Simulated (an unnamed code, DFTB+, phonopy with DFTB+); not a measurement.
**BeC2 (I4/mmm): cheap methods against DFT phonons**

Aim: how near do cheap force models come to DFT for the phonons of BeC2 (I4/mmm)?

Main program and level: unnamed code; DFT PBE, scalar-relativistic, plane waves, PAW (first level).

Most raw output is cut from this account.

The structure was built from a prototype and need not be the compound's stable phase.

## 1. Starting point

Symmetry: I4/mmm, No. 139, tetragonal system. The conventional cell has a = 2.717 Å, b = 2.717 Å, c = 4.481 Å, α = 90.00°, β = 90.00°, γ = 90.00°. Be has 10 C at 1.85 to 1.96 Å nearest. C has 1 C at 0.78 Å and 5 Be at 1.85 to 1.96 Å nearest. Farther neighbours are not listed.

## 2. A probe with smearing

A cheap run with smearing and empty bands tells whether the crystal has a gap, which sets the smearing width and the k meshes later on.

The input, input.yaml:

```yaml
crystal:
  lattice:
    - [-1.35834, 1.35834, 2.24045]
    - [1.35834, -1.35834, 2.24045]
    - [1.35834, 1.35834, -2.24045]
  atoms:
    - { symbol: Be, position: [0.0, 0.0, 0.0] }
    - { symbol: C, position: [0.587008, 0.587008, 0.0] }
    - { symbol: C, position: [0.412992, 0.412992, 0.0] }
kpoints:
  mp_grid: { grid: [10, 10, 10] }
hamiltonian:
  xc: pbe
scf:
  occupations: { method: gaussian, width: 0.1 }
output:
  forces: true
  stress: true
  eigenvalues: true
```

Run with:

```
> dft run input.yaml --threads 2 --pin off --max-ram 5120MiB --backend cpu --events-out ev --progress --plain --runs-dir out
```

It took 1.4 s on 2 threads of Intel Xeon Platinum 8259CL at 2.50GHz (Skylake/Cascade Lake), shared host; peak memory 0.32 GiB.

Numbers from this step:

| Property | Result |
| --- | --- |
| pressure | 482.5 GPa |
| volume per atom | 5.512 Å³ |
| gap on the k-mesh | 0 eV |

No gap opens on this mesh, so smearing is kept; the start stands at 483 GPa.

## 3. Rough relaxation

The start is far from rest, so a first relaxation with loose thresholds takes it most of the way.

input.yaml: that of step 2 with these lines changed.

```diff
@@ -19 +19,6 @@
   eigenvalues: true
+relax:
+  adjacent_minimum: "off"
+  f_tol: 0.05
+  max_steps: 80
+  cell: { stress_tol: 0.5 }
```

The job ended after 26 s (2 threads; peak memory 0.38 GiB).

The steps of the relaxation:

```csv
step,energy less that of the first step (eV),largest force component (eV/Å),pressure (GPa),volume (Å³)
1,0.0000,169.4175,482.51,16.54
2,-25.0478,4.9127,95.59,17.10
3,-25.5893,3.0924,69.45,18.20
4,-26.2778,0.3369,32.40,20.44
5,-26.6249,1.0820,14.38,22.43
6,-26.8488,1.4276,5.94,24.21
7,-26.9693,0.3164,3.76,25.88
8,-26.9778,0.0039,0.42,26.79
9,-26.9778,0.0090,-0.07,26.82
10*,-27.2708,0.1546,7.56,26.82
11,-27.3670,0.1278,3.62,28.92
12,-27.4077,0.1505,0.98,31.07
13,-27.4112,0.0497,0.16,32.40
14*,-27.4474,0.0708,0.92,32.40
15,-27.4527,0.0042,0.31,33.71
16,-27.4492,0.5827,0.46,34.39
17,-27.4527,0.0153,0.11,34.12
18,-27.4516,0.0306,0.17,34.71
19*,-27.4585,0.0267,0.22,34.71
```

Relaxation steps marked * repeat the geometry before them on a plane-wave basis chosen anew for their cell, so energy and pressure can jump there. Relaxation step 16 was tried and not accepted.

Forces are held to the 16 operations that the run works with; a distortion that breaks them can't arise in this run.

```csv
cell as run,before,after,change
a (Å),2.951,3.585,+21.5 %
b (Å),2.951,3.585,+21.5 %
c (Å),2.951,3.585,+21.5 %
α (°),125.19,114.57,-8.5 %
β (°),125.19,114.57,-8.5 %
γ (°),81.22,99.69,+22.7 %
volume (Å³/atom),5.51,11.57,+109.9 %
```

The atoms that moved most (Å, as changes of fractional coordinates times the final cell):

```csv
atom,dx,dy,dz,length
C3,0.000,0.000,-0.220,0.220
C2,0.000,0.000,0.220,0.220
```

Final coordinates:

```
Be C
1.0
    -1.93745    1.93745    2.31183
     1.93745   -1.93745    2.31183
     1.93745    1.93745   -2.31183
Be C
1 2
Direct
  0.00000 0.00000 0.00000
  0.63464 0.63464 0.00000
  0.36536 0.36536 0.00000
```

Worked out from the results:

| Item | Value |
| --- | --- |
| pressure | 0.2188 GPa |
| gap on the k-mesh | 2.886 eV |
| volume per atom | 11.57 Å³ |

## 4. Relaxing the cell and atoms

Harmonic phonons need atoms free of forces, and the cell at zero pressure is wanted, so the reference level first brings cell and atoms to rest.

The input, input.yaml:

```yaml
crystal:
  lattice:
    - [-1.9374463713, 1.9374463713, 2.3118289265]
    - [1.9374463713, -1.9374463713, 2.3118289265]
    - [1.9374463713, 1.9374463713, -2.3118289265]
  atoms:
    - { symbol: Be, position: [0.0, 0.0, 0.0] }
    - { symbol: C, position: [0.6346422288, 0.6346422288, 0.0] }
    - { symbol: C, position: [0.3653577712, 0.3653577712, 0.0] }
kpoints:
  mp_grid: { grid: [8, 8, 8] }
hamiltonian:
  xc: pbe
scf:
  occupations: { method: gaussian, width: 0.02 }
output:
  forces: true
  stress: true
  eigenvalues: true
  write_density: true
  write_potential: true
  elf: true
  volumetric_format: npy
relax:
  adjacent_minimum: "off"
  f_tol: 0.005
  max_steps: 80
  cell: { stress_tol: 0.05 }
```

It took 6.2 s on 2 threads; peak memory 0.36 GiB; 11 s of CPU time.

Relaxation path:

```csv
step,energy less that of the first step (eV),largest force component (eV/Å),pressure (GPa),volume (Å³)
1,0.0000,0.0270,0.22,34.71
2,0.0002,0.0001,0.01,34.86
3,0.0004,0.0151,-0.03,34.99
4,0.0004,0.0015,-0.02,35.02
5*,-0.0002,0.0012,0.01,35.02
```

Relaxation steps marked * repeat the geometry before them on a plane-wave basis chosen anew for their cell, so energy and pressure can jump there.

The run keeps the 16 symmetry operations that it works with, so distortions that break them were not tested.

```csv
"conventional cell, symmetrised",before,after,change
a (Å),3.875,3.892,+0.4 %
b (Å),3.875,3.892,+0.4 %
c (Å),4.624,4.623,-0.0 %
volume (Å³/atom),11.57,11.67,+0.9 %
```

The relaxed structure:

```xyz
3
Lattice="-1.9461 1.9461 2.3115 1.9461 -1.9461 2.3115 1.9461 1.9461 -2.3115" Properties=species:S:1:pos:R:3 pbc="T T T"
Be    0.0000    0.0000    0.0000
C     0.0000    0.0000    2.9342
C     0.0000    0.0000    1.6889
```

Worked out from the results:

```
pressure          : 0.008799 GPa
gap on the k-mesh : 2.878 eV
volume per atom   : 11.67 Å³
```

## 5. Tight relaxation

Linear response wants forces and stress near zero, so the relaxation is tightened. Mesh or smearing change with it, which can move the cell a little.

The input, input.yaml:

```yaml
crystal:
  lattice:
    - [-1.946108618, 1.946108618, 2.3115448548]
    - [1.946108618, -1.946108618, 2.3115448548]
    - [1.946108618, 1.946108618, -2.3115448548]
  atoms:
    - { symbol: Be, position: [0.0, 0.0, 0.0] }
    - { symbol: C, position: [0.6346803116, 0.6346803116, 0.0] }
    - { symbol: C, position: [0.3653196884, 0.3653196884, 0.0] }
kpoints:
  mp_grid: { grid: [8, 8, 8] }
hamiltonian:
  xc: pbe
scf:
  occupations: { method: fixed }
output:
  forces: true
  stress: true
  eigenvalues: true
relax:
  adjacent_minimum: "off"
  f_tol: 0.001
  max_steps: 60
  cell: { stress_tol: 0.01 }
```

It took 7.6 s on 2 threads; peak memory 0.36 GiB.

The steps of the relaxation:

```csv
step,energy less that of the first step (eV),largest force component (eV/Å),pressure (GPa),volume (Å³)
1,0.0000,0.0014,0.01,35.02
2,0.0000,0.0002,0.00,35.05
3,0.0001,0.0092,0.05,35.08
4,0.0001,0.0012,0.01,35.07
5,0.0001,0.0029,-0.01,35.09
6,0.0001,0.0000,0.00,35.09
7*,0.0000,0.0001,0.01,35.09
8,0.0001,0.0001,0.00,35.12
9*,0.0000,0.0001,0.00,35.12
```

Relaxation steps marked * repeat the geometry before them on a plane-wave basis chosen anew for their cell, so energy and pressure can jump there. Relaxation step 3 was tried and not accepted.

The run keeps the 16 symmetry operations that it works with, so distortions that break them were not tested.

```csv
"conventional cell, symmetrised",before,after,change
a (Å),3.892,3.898,+0.2 %
b (Å),3.892,3.898,+0.2 %
c (Å),4.623,4.622,-0.0 %
volume (Å³/atom),11.67,11.71,+0.3 %
```

The relaxed structure:

```xyz
3
Lattice="-1.9491 1.9491 2.3110 1.9491 -1.9491 2.3110 1.9491 1.9491 -2.3110" Properties=species:S:1:pos:R:3 pbc="T T T"
Be    0.0000    0.0000    0.0000
C     0.0000    0.0000    2.9336
C     0.0000    0.0000    1.6884
```

Worked out from the results:

* pressure: 0.003352 GPa
* gap on the k-mesh: 2.876 eV
* volume per atom: 11.71 Å³

The pressure is down to 0.003 GPa. A gap of 2.9 eV has opened in the relaxed cell.

## 6. Linear response in the unnamed code

Linear response needs no supercell and no finite shift, so it serves as the reference. The response to a field is asked too, for the Born charges and infrared strengths. Its interpolated bands hold the LO-TO term, so only solved modes are compared with the displaced cells.

The input, input.yaml:

```yaml
crystal:
  lattice:
    - [-1.9491028414, 1.9491028414, 2.3109644898]
    - [1.9491028414, -1.9491028414, 2.3109644898]
    - [1.9491028414, 1.9491028414, -2.3109644898]
  atoms:
    - { symbol: Be, position: [0.0, 0.0, 0.0] }
    - { symbol: C, position: [0.6347028379, 0.6347028379, 0.0] }
    - { symbol: C, position: [0.3652971621, 0.3652971621, 0.0] }
kpoints:
  mp_grid: { grid: [9, 9, 9] }
hamiltonian:
  xc: pbe
scf:
  occupations: { method: fixed }
output:
  eigenvalues: true
phonons:
  method: dfpt
  dielectric: true
  rigid_motions: translations
  qmesh: [3, 3, 3]
  temperatures: { t_max: 1000, t_step: 50 }
  qpath:
    path:
      - [[0.0, 0.0, 0.0], [0.0, 0.0, 0.5], [0.25, 0.25, 0.25], [0.0, 0.5, 0.0], [0.0, 0.0, 0.0], [0.5, 0.5, -0.5], [0.42783735, 0.57216265, -0.42783735]]
      - [[-0.42783735, 0.42783735, 0.42783735], [0.0, 0.0, 0.0]]
      - [[0.0, 0.0, 0.5], [-0.3556747, 0.3556747, 0.5]]
      - [[0.5, 0.5, -0.3556747], [0.5, 0.5, -0.5]]
    npoints: 12
```

It took 2.4 min on 2 threads; peak memory 0.93 GiB; 4.7 min of CPU time.

Numbers from this step:

| Quantity | Value |
| --- | --- |
| gap on the k-mesh | 2.924 eV |
| sum-rule residual before enforcement | 4.23e-5 eV/Å² |
| miss of the charge sum rule | 5.19e-4 e |
| estimated error of the dielectric tensor | 0.01768 |
| estimated error of the Born charges | 0.009017 e |
| lowest frequency on the path | -350.6 cm⁻¹ |
| share of modes beyond 3i cm⁻¹ on the dense interpolated mesh | 0.2008 |
| highest optical zone-centre mode (no LO-TO term) | 2005 cm⁻¹ |
| lowest optical zone-centre mode | -317.5 cm⁻¹ |
| mean high-frequency dielectric constant | 5.385 |
| largest Born charge in size (third of the trace) | 2.367 e |
| highest mode moved by the LO-TO term | 1189 cm⁻¹ |
| lowest mode on the q mesh (acoustic ones at the zone centre apart) | -332.1 cm⁻¹ |

Frequencies (cm⁻¹) at each irreducible wavevector; negative means imaginary. Frequencies by wavevector:

```csv
q (fractions),star,mode 1,mode 2,mode 3,mode 4,mode 5,mode 6,mode 7,mode 8,mode 9
0 0 0,1,-317.5,-317.5,0,0,0,407.5,407.5,1112,2005
0 0 0.3333,4,-332.1,-164.4,96.08,113.4,364.6,374.8,412.4,1110,2015
0 0.3333 0,8,-236,106.5,144.8,180.6,403.1,414.2,494.9,1011,2033
0 0.3333 0.3333,8,-264.8,-188.3,153.3,268.4,409.1,409.8,508,985.4,2038
0.3333 0.3333 -0.3333,2,-268.8,-268.8,253.7,253.7,400.3,400.3,523.6,973.8,2043
0.3333 -0.3333 0.3333,4,-216.6,-118.7,160.4,283.9,333.9,379.2,380.3,1107,2024
```

No LO-TO term; unit eigenvectors of the mass-weighted matrix. The modes at Γ (shares of kinetic energy by element, %) (negative means imaginary):

```csv
mode,frequency (cm⁻¹),Be %,C %
1,-317.5,73,27
2,-317.5,73,27
3,0.0,27,73
4,0.0,27,73
5,0.0,27,73
6,407.5,0,100
7,407.5,0,100
8,1111.7,73,27
9,2005.0,0,100
```

Displacements in mode 2 (-317.5 cm⁻¹), the largest set to 1:
```
Be1  0.00  1.00  0.00
C2   0.00 -0.38  0.00
C3   0.00 -0.38  0.00
```

Displacements in mode 8 (1111.7 cm⁻¹), the largest set to 1:
```
Be1  0.00  0.00  1.00
C2   0.00  0.00 -0.38
C3   0.00  0.00 -0.38
```

Transverse modes; imaginary modes left out. Lines of the infrared spectrum (strongest = 100):

```csv
position (cm⁻¹),label,"IR intensity ((D/Å)²/amu), degenerate modes summed, relative"
408,Eg,0.0
1112,A2u,100
2005,A1g,0.0
```

The lowest mode on the 3×3×3 mesh, acoustic ones at Γ apart, is imaginary, 332i cm⁻¹.

## 7. Relaxing the atoms, DFTB+ GFN1-xTB

The cell is kept, and the atoms are brought to rest at this level, so that the force constants belong to its own geometry. Extended tight binding keeps a minimal basis and fitted matrix elements, to save cost against DFT; its parameters were fitted to molecules.

This step: GFN1-xTB tight binding, periodic (DFTB+ 25.1).

The input, relax.py:

```python
import os
import numpy as np
from ase.io import read, write
from ase.units import Rydberg
from ase.calculators.dftb import Dftb
from ase.constraints import FixSymmetry
from ase.optimize import BFGS

def calculator(label):
    return Dftb(label=label, directory=label, kpts={'size': (8, 8, 8), 'gamma': True}, Hamiltonian_='xTB', Hamiltonian_Method='GFN1-xTB', Hamiltonian_SCCTolerance=1e-8, Hamiltonian_MaxSCCIterations=200, Hamiltonian_Filling='Fermi { Temperature [K] = 300 }', Hamiltonian_Mixer='Broyden { MixingParameter = 0.1 }')

atoms = read('POSCAR')
atoms.set_constraint(FixSymmetry(atoms))
atoms.calc = calculator('relax')
opt = BFGS(atoms, trajectory='relax.traj')
if not opt.run(fmax=0.002, steps=60):
    raise RuntimeError('relaxation not converged')
print('cell', atoms.cell.cellpar().round(4), 'volume per atom', round(atoms.get_volume() / len(atoms), 4))
atoms.set_constraint()
if not os.environ.get('OMPI_COMM_WORLD_RANK', '0').strip('0'):
    write('POSCAR_relaxed', atoms, format='vasp', direct=True, parallel=False)
```

The input, POSCAR:

```
Be C 
 1.0000000000000000
    -1.9491028413886977    1.9491028413886977    2.3109644898461097
     1.9491028413886977   -1.9491028413886977    2.3109644898461097
     1.9491028413886977    1.9491028413886977   -2.3109644898461097
 Be  C  
   1   2
Direct
  0.0000000000000000  0.0000000000000000  0.0000000000000000
  0.6347028379255272  0.6347028379255271  0.0000000000000000
  0.3652971620744725  0.3652971620744725 -0.0000000000000000
```

Run with:

```
> OMP_NUM_THREADS=2 python relax.py
```

Relaxation path:

```csv
step,energy less that of the first step (eV),largest force (eV/Å)
1,0.0000,1.1864
2,0.0150,2.1844
3,-0.0076,0.0761
4,-0.0076,0.0047
5,-0.0076,0.0000
```

Final coordinates:

```
Be C
1.0
    -1.94910    1.94910    2.31096
     1.94910   -1.94910    2.31096
     1.94910    1.94910   -2.31096
Be C
1 2
Direct
  0.00000 0.00000 0.00000
  0.63333 0.63333 0.00000
  0.36667 0.36667 0.00000
```

The free energy falls by 2.5 meV an atom, and the optimiser's largest gradient ends at 1.1e-5 eV/Å.

## 8. Forces on displaced supercells, DFTB+ GFN1-xTB

Moving one atom of a 3×3×3 supercell by 0.01 Å and reading all forces gives a row of force constants; symmetry keeps the number of cells small.

The input, forces.py:

```python
import os
import numpy as np
from ase.io import read, write
from ase.units import Rydberg
from ase.calculators.dftb import Dftb
from glob import glob

def calculator(label):
    return Dftb(label=label, directory=label, kpts={'size': (3, 3, 3), 'gamma': True}, Hamiltonian_='xTB', Hamiltonian_Method='GFN1-xTB', Hamiltonian_SCCTolerance=1e-8, Hamiltonian_MaxSCCIterations=200, Hamiltonian_Filling='Fermi { Temperature [K] = 300 }', Hamiltonian_Mixer='Broyden { MixingParameter = 0.1 }')

forces = []
for name in sorted(glob('POSCAR-*')):
    atoms = read(name, format='vasp')
    atoms.calc = calculator(name.replace('POSCAR', 'disp'))
    forces.append(atoms.get_forces())
    print(name, 'energy', round(atoms.get_potential_energy(), 6), 'eV  largest force', round(float(abs(forces[-1]).max()), 5), 'eV/A', flush=True)
np.save('forces.npy', np.array(forces))
```

The input, POSCAR:

```
Be C 
 1.0000000000000000
    -1.9491027999999995    1.9491027999999986    2.3109644999999985
     1.9491027999999995   -1.9491027999999984    2.3109644999999985
     1.9491027999999995    1.9491027999999984   -2.3109644999999985
 Be  C  
   1   2
Direct
  0.0000000000000000  0.0000000000000000  0.0000000000000000
  0.6333270999999999  0.6333271000000000 -0.0000000000000000
  0.3666729000000000  0.3666729000000000  0.0000000000000000
```

The input, displace.py:

```python
import phonopy
from phonopy.interface.calculator import read_crystal_structure, write_supercells_with_displacements
cell, info = read_crystal_structure('POSCAR', interface_mode='vasp')
ph = phonopy.Phonopy(cell, supercell_matrix=[3, 3, 3], primitive_matrix='P')
ph.generate_displacements(distance=0.01)
write_supercells_with_displacements('vasp', ph.supercell, ph.supercells_with_displacements)
ph.save('phonopy_disp.yaml')
print(len(ph.supercells_with_displacements), 'displaced supercells of', len(ph.supercell), 'atoms')
```

Run with:

```
> python displace.py
> OMP_NUM_THREADS=2 python forces.py
```

The largest force components lie between 0.16 and 0.67 eV/Å.

[end of part 1 of 2]

[Host names and launcher messages were left out of these logs when they were recorded.]

[Logs are printed without paths, hosts, clocks, repeated set-up lines and the standing remarks that a program may print on its own settings, such as how far it seeks lower states.]

[Hosts, paths, dates, database ids (printed as entryN), source tags and the programs' standing remarks are cut or masked in the printed files.]
